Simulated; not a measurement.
**Ta wire along [110], 9 atoms a period: bands by functional and under strain**

Wanted: the relaxed geometry and the bands of the Ta wire along [110], 9 atoms a period.

Calculated with an electronic-structure code; DFT PBE, plane waves, PAW; relaxation of a wire's period, in the first sound run; inputs show where later runs differ.

### Step 1. Starting point

The cell holds 9 atoms: 9 Ta. Cell: a = 10.120 Å, b = 11.495 Å, c = 4.695 Å, α = 90.0°, β = 90.0°, γ = 90.0°. Vacuum lies along a and b. The structure's axis is c.

### Step 2. Relaxing the period

Band widths follow the bond lengths, so the wire is relaxed first. The atoms and the third cell vector are free; the box across stays fixed as vacuum. A Fermi-Dirac smearing is set since the result may be a metal. The pressure printed is a third of the stress's trace over the whole box, vacuum included; only the stress along the axis is relaxed.

File input.yaml:

```yaml
crystal:
  lattice:
    - [10.12, 0.0, 0.0]
    - [0.0, 11.495, 0.0]
    - [0.0, 0.0, 4.6951890271]
  atoms:
    - { symbol: Ta, position: [0.335968379, 0.295780774, 0.0] }
    - { symbol: Ta, position: [0.5, 0.500008222, 0.0] }
    - { symbol: Ta, position: [0.664031621, 0.295780774, 0.0] }
    - { symbol: Ta, position: [0.335968379, 0.500008222, 0.5] }
    - { symbol: Ta, position: [0.5, 0.295780774, 0.5] }
    - { symbol: Ta, position: [0.5, 0.70423567, 0.5] }
    - { symbol: Ta, position: [0.664031621, 0.500008222, 0.5] }
    - { symbol: Ta, position: [0.335968379, 0.70423567, 0.0] }
    - { symbol: Ta, position: [0.664031621, 0.70423567, 0.0] }
kpoints:
  mp_grid: { grid: [1, 1, 18] }
scf:
  occupations: { method: fermi_dirac, width: 0.05 }
hamiltonian:
  xc: pbe
relax:
  cell: { fix: [a, b, alpha, beta, gamma] }
  max_steps: 60
```

Started as:

```sh
$ dft run input.yaml --threads 8 --pin off --max-ram 16384MiB --backend cpu --events-out ev --progress --plain --runs-dir out
```

Numbers of over 12 decimals in the logs are rounded to 6 here.

Output:

```text
Engine: dft, x86_64-unknown-linux-gnu
Pseudopotentials: kind: paw
Pseudopotential: Ta, paw, valence charge 13, recommended cutoff 420 eV (normal), Ta.paw
Functional definition: PBE
  parameter kappa = 0.804
  parameter beta = 0.066725
  exchange = pbe_x(kappa = kappa, mu = beta*pi^2/3)
  correlation = pbe_c(beta = beta)
Crystal: 9 atoms, lattice volume = 546.189 Å³
Basis set: ecut = 420 eV, 10641 PW (Γ), exchange–correlation on 144×160×64 points (8 copies of the dense FFT grid, shifted against one another)
Bands: 71, of which v1, the nominal top of the filled ones, is band 59 counted from 1 (58 counted from 0)
Symmetry: 8 space group operations
Space group: Pmmm (ITA 47), of the structure as read, at distance tolerance 8.2e-5 Å
k-points: 10 of 18
Non-local potential: Ta, projectors of the file, l = 0: 3, l = 1: 2, l = 2: 2, l = 3: 1
PAW form: soft (Blöchl's): semilocal exchange-correlation on the pseudo side does not see the compensation charge
PAW one-centre angular grid: Ta, 590 points (default); XC on 64 Gauss nodes
Initial density: superposition of atomic densities (neutral atoms: chi_scale 0, normalization atom), corrected by the library's trained network
Initial wavefunctions: pseudopotential atomic-orbital guess
Functional: x = pbe(κ = 0.804, μ = 0.219515), c = pbe(β = 0.066725)
SCF iter   1: F=—  HF=-89370.344834 eV  |F-HF|=—  |Δ(HF+E_count)|=         —  Δρ=6.65e-3  dr2=6.56e-1  ethr=1.77e-3  ⟨swp⟩=11.6  Hψ=3350  notcnv=0
preconditioner: auto → LDOS  [metal: Δε(μ)=0.019 eV  Ē_g=2.641 eV  σ=0.050 eV  W_gap=0.09  n_scr=82 (ndim 8)  ℏωp=10.7 eV  f_vac=0.451  D(μ)=16.74/eV (n_scr^D=116)  β→1.0]
SCF iter   2: F=—  HF=-89370.256119 eV  |F-HF|=—  |Δ(HF+E_count)|=   8.87e-2  Δρ=2.84e-3  dr2=7.76e-2  ethr=5.61e-4  ⟨swp⟩=4.2  Hψ=1307  notcnv=0
SCF iter   3: F=—  HF=-89370.253430 eV  |F-HF|=—  |Δ(HF+E_count)|=   2.69e-3  Δρ=1.03e-3  dr2=2.81e-2  ethr=6.63e-5  ⟨swp⟩=3.0  Hψ=1375  notcnv=0
SCF iter   4: F=—  HF=-89370.251718 eV  |F-HF|=—  |Δ(HF+E_count)|=   1.71e-3  Δρ=4.73e-4  dr2=3.44e-3  ethr=2.40e-5  ⟨swp⟩=2.1  Hψ=1008  notcnv=0
SCF iter   5: F=—  HF=-89370.251469 eV  |F-HF|=—  |Δ(HF+E_count)|=   2.50e-4  Δρ=1.42e-4  dr2=4.37e-4  ethr=2.94e-6  ⟨swp⟩=2.0  Hψ=925  notcnv=0
SCF iter   6: F=—  HF=-89370.251490 eV  |F-HF|=—  |Δ(HF+E_count)|=   2.10e-5  Δρ=4.70e-5  dr2=2.82e-5  ethr=3.74e-7  ⟨swp⟩=2.0  Hψ=946  notcnv=0
SCF iter   7: F=—  HF=-89370.251807 eV  |F-HF|=—  |Δ(HF+E_count)|=   3.17e-4  Δρ=1.40e-5  dr2=3.54e-6  ethr=2.41e-8  ⟨swp⟩=2.1  Hψ=966  notcnv=0
SCF iter   8: F=—  HF=-89370.251808 eV  |F-HF|=—  |Δ(HF+E_count)|=   1.38e-6  Δρ=4.54e-6  dr2=4.19e-7  ethr=3.03e-9  ⟨swp⟩=2.5  Hψ=964  notcnv=0
SCF iter   9: F=-89370.251808 eV  HF=-89370.251808 eV  |F-HF|=1.61e-8  |Δ(HF+E_count)|=   9.11e-8  Δρ=1.53e-6  dr2=3.58e-8  ethr=8.55e-11  ⟨swp⟩=6.0  Hψ=2810  notcnv=0
SCF 1 converged in 9 iterations: F = -89370.251808 eV  dr2 = 3.58e-8
  greatest PAW one-centre occupation: 0.999 electrons in one spin orbital (limit 2), on the Ta atom at site 1 (counted from 0), in its partial waves of l = 0
relax step   1: F+E_penalty+E_count = -89370.25180837 eV  Δ(F+E_penalty+E_count) = +0.000e0 eV  max|allowed force component| = 2.839e0 eV/Å  Δτ_max = 0.0000 Å  P = -7.499 GPa  Ω = 546.189 Å³  fix = [a, b, alpha, beta, gamma]  reactions: a -7.667, b -5.788 GPa  (9 SCF iters, dr2 threshold 1.00e-7 eV, accepted)
Crystal: 9 atoms, lattice volume = 530.843 Å³
Basis set: ecut = 420 eV, 10417 PW (Γ), exchange–correlation on 144×160×64 points (8 copies of the dense FFT grid, shifted against one another)
Initial density: handed on by an earlier stage of this run
Initial wavefunctions: those handed on with the density
SCF iter   1: F=—  HF=-89373.899733 eV  |F-HF|=—  |Δ(HF+E_count)|=         —  Δρ=1.74e-2  dr2=6.85e0  ethr=3.10e-3  ⟨swp⟩=10.8  Hψ=3342  notcnv=0
preconditioner: auto → LDOS  [metal: Δε(μ)=0.013 eV  Ē_g=3.227 eV  σ=0.050 eV  W_gap=0.06  n_scr=82 (ndim 8)  ℏωp=10.8 eV  f_vac=0.493  D(μ)=10.03/eV (n_scr^D=52)  β→1.0]
SCF iter   2: F=—  HF=-89374.252303 eV  |F-HF|=—  |Δ(HF+E_count)|=   3.53e-1  Δρ=1.81e-2  dr2=1.10e1  ethr=3.10e-3  ⟨swp⟩=5.4  Hψ=1748  notcnv=0  defer=2
SCF iter   3: F=—  HF=-89373.128997 eV  |F-HF|=—  |Δ(HF+E_count)|=    1.12e0  Δρ=3.35e-3  dr2=2.15e-1  ethr=3.10e-3  ⟨swp⟩=3.0  Hψ=1153  notcnv=0  defer=1
SCF iter   4: F=—  HF=-89373.121206 eV  |F-HF|=—  |Δ(HF+E_count)|=   7.79e-3  Δρ=1.09e-3  dr2=1.14e-2  ethr=1.84e-4  ⟨swp⟩=3.6  Hψ=1268  notcnv=0
SCF iter   5: F=—  HF=-89373.121419 eV  |F-HF|=—  |Δ(HF+E_count)|=   2.13e-4  Δρ=3.70e-4  dr2=1.16e-3  ethr=9.77e-6  ⟨swp⟩=2.0  Hψ=1001  notcnv=0
SCF iter   6: F=—  HF=-89373.121928 eV  |F-HF|=—  |Δ(HF+E_count)|=   5.09e-4  Δρ=1.32e-4  dr2=1.58e-4  ethr=9.92e-7  ⟨swp⟩=3.1  Hψ=1369  notcnv=0
SCF iter   7: F=—  HF=-89373.122271 eV  |F-HF|=—  |Δ(HF+E_count)|=   3.43e-4  Δρ=4.19e-5  dr2=2.00e-5  ethr=1.35e-7  ⟨swp⟩=2.0  Hψ=1190  notcnv=0
SCF iter   8: F=—  HF=-89373.122276 eV  |F-HF|=—  |Δ(HF+E_count)|=   5.25e-6  Δρ=1.67e-5  dr2=3.11e-6  ethr=1.71e-8  ⟨swp⟩=3.4  Hψ=1483  notcnv=0
SCF iter   9: F=-89373.122276 eV  HF=-89373.122276 eV  |F-HF|=7.89e-8  |Δ(HF+E_count)|=   3.09e-7  Δρ=5.95e-6  dr2=5.90e-7  ethr=7.69e-10  ⟨swp⟩=6.0  Hψ=2745  notcnv=0
SCF 2 converged in 9 iterations: F = -89373.122276 eV  dr2 = 5.90e-7
  greatest PAW one-centre occupation: 1.000 electrons in one spin orbital (limit 2), on the Ta atom at site 1 (counted from 0), in its partial waves of l = 0
relax step   2: F+E_penalty+E_count = -89373.12227604 eV  Δ(F+E_penalty+E_count) = -2.870e0 eV  max|allowed force component| = 1.382e0 eV/Å  Δτ_max = 0.1954 Å  P = -2.231 GPa  Ω = 530.843 Å³  energy of the carried Pulay correction = +1.384e-3 eV  fix = [a, b, alpha, beta, gamma]  reactions: a -2.948, b -1.456 GPa  (9 SCF iters, dr2 threshold 9.00e-7 eV, accepted)
Crystal: 9 atoms, lattice volume = 532.544 Å³
Basis set: ecut = 420 eV, 10441 PW (Γ), exchange–correlation on 144×160×64 points (8 copies of the dense FFT grid, shifted against one another)
iter 1 solved again at ethr=1.62e-3 eV; its pass at ethr=3.10e-3 eV (dr2=1.90e0 eV) is discarded
SCF iter   1: F=—  HF=-89373.584274 eV  |F-HF|=—  |Δ(HF+E_count)|=         —  Δρ=1.30e-2  dr2=1.93e0  ethr=1.62e-3  ⟨swp⟩=1.1  Hψ=3911  notcnv=0
preconditioner: auto → LDOS  [metal: Δε(μ)=0.095 eV  Ē_g=3.384 eV  σ=0.050 eV  W_gap=0.38  n_scr=82 (ndim 8)  ℏωp=10.8 eV  f_vac=0.514  D(μ)=8.40/eV (n_scr^D=44)  β→1.0]
SCF iter   2: F=—  HF=-89373.523374 eV  |F-HF|=—  |Δ(HF+E_count)|=   6.09e-2  Δρ=7.76e-3  dr2=1.55e0  ethr=1.62e-3  ⟨swp⟩=4.7  Hψ=1389  notcnv=0
[...]
SCF 3 converged in 8 iterations: F = -89373.318232 eV  dr2 = 6.99e-7
relax step   3: F+E_penalty+E_count = -89373.31823176 eV  Δ(F+E_penalty+E_count) = -1.960e-1 eV  max|allowed force component| = 1.706e0 eV/Å  Δτ_max = 0.1995 Å  P = +2.035 GPa  Ω = 532.544 Å³  energy of the carried Pulay correction = +1.229e-3 eV  fix = [a, b, alpha, beta, gamma]  reactions: a +2.884, b +0.749 GPa  (8 SCF iters, dr2 threshold 9.00e-7 eV, accepted)
[...]
relax step   4: F+E_penalty+E_count = -89373.49810978 eV  Δ(F+E_penalty+E_count) = -1.799e-1 eV  max|allowed force component| = 5.258e-1 eV/Å  Δτ_max = 0.1037 Å  P = -0.148 GPa  Ω = 530.233 Å³  energy of the carried Pulay correction = +1.440e-3 eV  fix = [a, b, alpha, beta, gamma]  reactions: a -1.277, b +0.356 GPa  (9 SCF iters, dr2 threshold 9.00e-7 eV, accepted)
[...]
relax step   5: F+E_penalty+E_count = -89373.57653393 eV  Δ(F+E_penalty+E_count) = -7.842e-2 eV  max|allowed force component| = 2.030e-1 eV/Å  Δτ_max = 0.0513 Å  P = -0.095 GPa  Ω = 535.120 Å³  energy of the carried Pulay correction = +9.944e-4 eV  fix = [a, b, alpha, beta, gamma]  reactions: a -0.355, b -0.222 GPa  (8 SCF iters, dr2 threshold 9.00e-7 eV, accepted)
[...]
relax step   6: F+E_penalty+E_count = -89373.57479383 eV  Δ(F+E_penalty+E_count) = +1.740e-3 eV  max|allowed force component| = 3.041e-1 eV/Å  Δτ_max = 0.0470 Å  P = -0.014 GPa  Ω = 538.217 Å³  energy of the carried Pulay correction = +7.141e-4 eV  fix = [a, b, alpha, beta, gamma]  (7 SCF iters, dr2 threshold 9.00e-7 eV, rejected (line search))
[...]
relax step   7: F+E_penalty+E_count = -89373.58933157 eV  Δ(F+E_penalty+E_count) = -1.280e-2 eV  max|allowed force component| = 4.399e-2 eV/Å  Δτ_max = 0.0227 Å  P = -0.084 GPa  Ω = 537.314 Å³  energy of the carried Pulay correction = +7.957e-4 eV  fix = [a, b, alpha, beta, gamma]  reactions: a -0.152, b -0.216 GPa  (11 SCF iters, accepted)
[...]
relax step   8: F+E_penalty+E_count = -89373.59010384 eV  Δ(F+E_penalty+E_count) = -7.723e-4 eV  max|allowed force component| = 1.733e-2 eV/Å  Δτ_max = 0.0040 Å  P = -0.085 GPa  Ω = 538.046 Å³  energy of the carried Pulay correction = +7.295e-4 eV  fix = [a, b, alpha, beta, gamma]  reactions: a -0.107, b -0.204 GPa  (6 SCF iters, dr2 threshold 1.21e-7 eV, accepted)
[...]
relax step   9: F+E_penalty+E_count = -89373.59035673 eV  Δ(F+E_penalty+E_count) = -2.529e-4 eV  max|allowed force component| = 7.625e-3 eV/Å  Δτ_max = 0.0043 Å  P = -0.073 GPa  Ω = 538.640 Å³  energy of the carried Pulay correction = +6.760e-4 eV  fix = [a, b, alpha, beta, gamma]  reactions: a -0.091, b -0.141 GPa  (7 SCF iters, dr2 threshold 1.88e-8 eV, accepted)
Initial wavefunctions: pseudopotential atomic-orbital guess (no wavefunctions were taken with the density)
iter 1 solved again at ethr=5.79e-7 eV; its pass at ethr=3.10e-3 eV (dr2=6.77e-4 eV) is discarded
SCF iter   1: F=—  HF=-89373.589303 eV  |F-HF|=—  |Δ(HF+E_count)|=         —  Δρ=1.68e-5  dr2=1.80e-7  ethr=5.79e-7  ⟨swp⟩=4.4  Hψ=5320  notcnv=0
eigensolver tolerance schedule: the retry pair's looser diagonalisation over-reported the residual by 3755.98 of it (diagonalisation noise at 2.35 of the residual, at the tolerance the schedule requests for it); recorded, not acted on — ethr = c·dr2/N_el stays at c = 1.0e-1
preconditioner: auto → LDOS  [metal: Δε(μ)=0.047 eV  Ē_g=3.154 eV  σ=0.050 eV  W_gap=0.23  n_scr=82 (ndim 8)  ℏωp=10.7 eV  f_vac=0.501  D(μ)=10.56/eV (n_scr^D=66)  β→1.0]
SCF iter   2: F=—  HF=-89373.589639 eV  |F-HF|=—  |Δ(HF+E_count)|=   3.36e-4  Δρ=1.44e-6  dr2=2.90e-8  ethr=1.54e-10  ⟨swp⟩=4.3  Hψ=1806  notcnv=0
SCF iter   3: F=—  HF=-89373.589639 eV  |F-HF|=—  |Δ(HF+E_count)|=  6.11e-10  Δρ=7.33e-7  dr2=1.36e-8  ethr=2.48e-11  ⟨swp⟩=2.6  Hψ=1333  notcnv=0
SCF iter   4: F=—  HF=-89373.589639 eV  |F-HF|=—  |Δ(HF+E_count)|=   1.72e-9  Δρ=2.24e-7  dr2=8.10e-10  ethr=1.16e-11  ⟨swp⟩=2.0  Hψ=926  notcnv=0
SCF iter   5: F=—  HF=-89373.589639 eV  |F-HF|=—  |Δ(HF+E_count)|=  1.46e-11  Δρ=7.59e-8  dr2=1.76e-10  ethr=1.00e-12  ⟨swp⟩=2.0  Hψ=926  notcnv=0
SCF iter   6: F=-89373.589639 eV  HF=-89373.589639 eV  |F-HF|=1.02e-10  |Δ(HF+E_count)|=  1.46e-11  Δρ=4.70e-8  dr2=5.67e-11  ethr=1.00e-12  ⟨swp⟩=5.6  Hψ=2640  notcnv=0
SCF 10 converged in 6 iterations: F = -89373.589639 eV  dr2 = 5.67e-11
relax step  10: F+E_penalty+E_count = -89373.58963870 eV  Δ(F+E_penalty+E_count) = +7.180e-4 eV  max|allowed force component| = 7.685e-3 eV/Å  Δτ_max = 0.0000 Å  P = -0.072 GPa  Ω = 538.640 Å³  fix = [a, b, alpha, beta, gamma]  reactions: a -0.088, b -0.140 GPa  stress off target by 1.07e-2 GPa on what of the cell is left free  SCF on the basis re-selected at this cell (its energy is not comparable with the rows above)  (6 SCF iters)
basis re-selected at this cell: Δ(F+E_penalty+E_count) = +7.180e-4 eV, ΔP = +0.001 GPa vs the last step (what re-selecting the basis moved, of the pressure what is left beyond the Pulay correction that the steps carried, after the strain that the cell walked since its last selection, with what the two solves' SCF thresholds leave and, on support functions, any second-order correction that the steps lacked; it is no m [...]
SCF converged after 6 iterations
Free energy (F): -89373.589639 eV
Harris-Foulkes:  -89373.589639 eV  (|F-HF|=1.02e-10)
Internal energy: -89373.502722 eV  (E = F + TS)
E sigma→0 (E₀):  -89373.546181 eV
Entropy (-TS):   -0.086916 eV (-9.657 meV/atom)
Fermi energy:    3.419854 eV
--- Per-component energies (eV) ---
  E_band       = -2757.546018
  E_kinetic    = 3279.237010
  E_local      = -32034.174937  (includes V_loc(G=0)·N_el)
  E_nonlocal   = 146.490070
  E_hartree    = 14340.614839
  E_xc         = -1950.095905
  E_vxc        = -1814.847222  (∫ρ·V_xc dr)
  E_paw        = -75570.343305  (= ΣΔE_a)
  E_vpaw       = -1015.482099  (= ΣTr[D̂ρ^β])
  E_aug_tail   = 0.001366  (compensation charges beyond the density's cutoff)
  E_ewald      = 2414.768140
  E_smearing   = -0.086916  (= −TS)
  E_closure    = 0.000000  (closes the sum)
  Σ components = -89373.589639   (vs F -89373.589639, Δ=0.00e0)
--- Forces (eV/Å), atoms counted from 1 ---
  atom   1  Ta    -0.00310160     0.00125519     0.00000000
  atom   2  Ta     0.00000000     0.00000000     0.00000000
  atom   3  Ta     0.00310160     0.00125519     0.00000000
  atom   4  Ta    -0.00768509     0.00000000     0.00000000
  atom   5  Ta     0.00000000     0.00189230     0.00000000
  atom   6  Ta     0.00000000    -0.00189230     0.00000000
  atom   7  Ta     0.00768509     0.00000000     0.00000000
  atom   8  Ta    -0.00310160    -0.00125519     0.00000000
  atom   9  Ta     0.00310160    -0.00125519     0.00000000
  max |Σ_I F_I| component: 6.51e-19 eV/Å
--- Stress (GPa, compression-positive) ---
       -0.088435       0.000000       0.000000
        0.000000      -0.139506       0.000000
        0.000000       0.000000       0.010710
  P = ⅓ Tr σ = -0.0724 GPa (-0.724 kbar)
--- Relaxed structure (9 steps of the walk, 8 accepted, 1 SCFs on fresh bases) ---
  F+E_penalty+E_count = -89373.58963870 eV   max|allowed force component| = 7.685e-3 eV/Å   (the final SCF, on the basis selected at the relaxed cell)
  cell:  # Å, volume = 538.6398 Å³
    - [10.12, 0.0, 0.0]
    - [0.0, 11.495, 0.0]
    - [0.0, 0.0, 4.630298]
  atoms:
    - { symbol: Ta, position: [0.367190, 0.300101, 0.0] }
    - { symbol: Ta, position: [0.5, 0.500008222, 0.0] }
    - { symbol: Ta, position: [0.632810, 0.300101, 0.0] }
    - { symbol: Ta, position: [0.350730, 0.500008222, 0.500000] }
    - { symbol: Ta, position: [0.5, 0.307734, 0.500000] }
    - { symbol: Ta, position: [0.5, 0.692283, 0.500000] }
    - { symbol: Ta, position: [0.649270, 0.500008222, 0.500000] }
    - { symbol: Ta, position: [0.367190, 0.699915, 0.0] }
    - { symbol: Ta, position: [0.632810, 0.699915, 0.0] }
```

Wall time 22 s (8 threads of Intel Xeon Platinum 8559C (Emerald Rapids), shared host); peak memory 2 GiB; 2.6 min of CPU time.

The steps of the relaxation:

| step | energy less that of the first step (eV) | largest force component (eV/Å) | pressure (GPa) | volume (Å³) |
| --- | --- | --- | --- | --- |
| 1 | 0.0000 | 2.8394 | -7.50 | 546.19 |
| 2 | -2.8705 | 1.3819 | -2.23 | 530.84 |
| 3 | -3.0664 | 1.7062 | 2.04 | 532.54 |
| 4 | -3.2463 | 0.5258 | -0.15 | 530.23 |
| 5 | -3.3247 | 0.2030 | -0.09 | 535.12 |
| 6 | -3.3230 | 0.3041 | -0.01 | 538.22 |
| 7 | -3.3375 | 0.0440 | -0.08 | 537.31 |
| 8 | -3.3383 | 0.0173 | -0.09 | 538.05 |
| 9 | -3.3385 | 0.0076 | -0.07 | 538.64 |
| 10* | -3.3378 | 0.0077 | -0.07 | 538.64 |

Relaxation steps marked * repeat the geometry before them on a plane-wave basis chosen anew for their cell, so energy and pressure can jump there. Relaxation step 6 was tried and not accepted.

Forces are held to the 8 operations that the run works with; a distortion that breaks them can't arise in this run.

| cell as run | before | after | change |
| --- | --- | --- | --- |
| c (Å) | 4.695 | 4.630 | -1.4 % |

The atoms that moved most (Å, along periodic axes as changes of fractional coordinates times the final cell, across vacuum about the mean position):

| atom | dx | dy | dz | length |
| --- | --- | --- | --- | --- |
| Ta3 | -0.316 | 0.050 | 0.000 | 0.320 |
| Ta1 | 0.316 | 0.050 | 0.000 | 0.320 |
| Ta9 | -0.316 | -0.050 | 0.000 | 0.320 |
| Ta8 | 0.316 | -0.050 | 0.000 | 0.320 |
| Ta7 | -0.149 | 0.000 | 0.000 | 0.149 |
| Ta4 | 0.149 | 0.000 | 0.000 | 0.149 |
| Ta5 | 0.000 | 0.137 | 0.000 | 0.137 |
| Ta6 | 0.000 | -0.137 | 0.000 | 0.137 |

Numbers from this step:

```yaml
energy_at_zero_smearing: -89373.5462 eV
cell_length_along_the_wire: 4.630 Å
```

The cell's length comes to 4.630 Å with spin left out.

(Part 1 of 4 ends here.)

[Logs are printed without paths, hosts, clocks, repeated set-up lines and the standing remarks that a program may print on its own settings, such as how far it seeks lower states.]

[Hosts, paths, dates, database ids (printed as entryN), source tags and the programs' standing remarks are cut or masked in the printed files.]
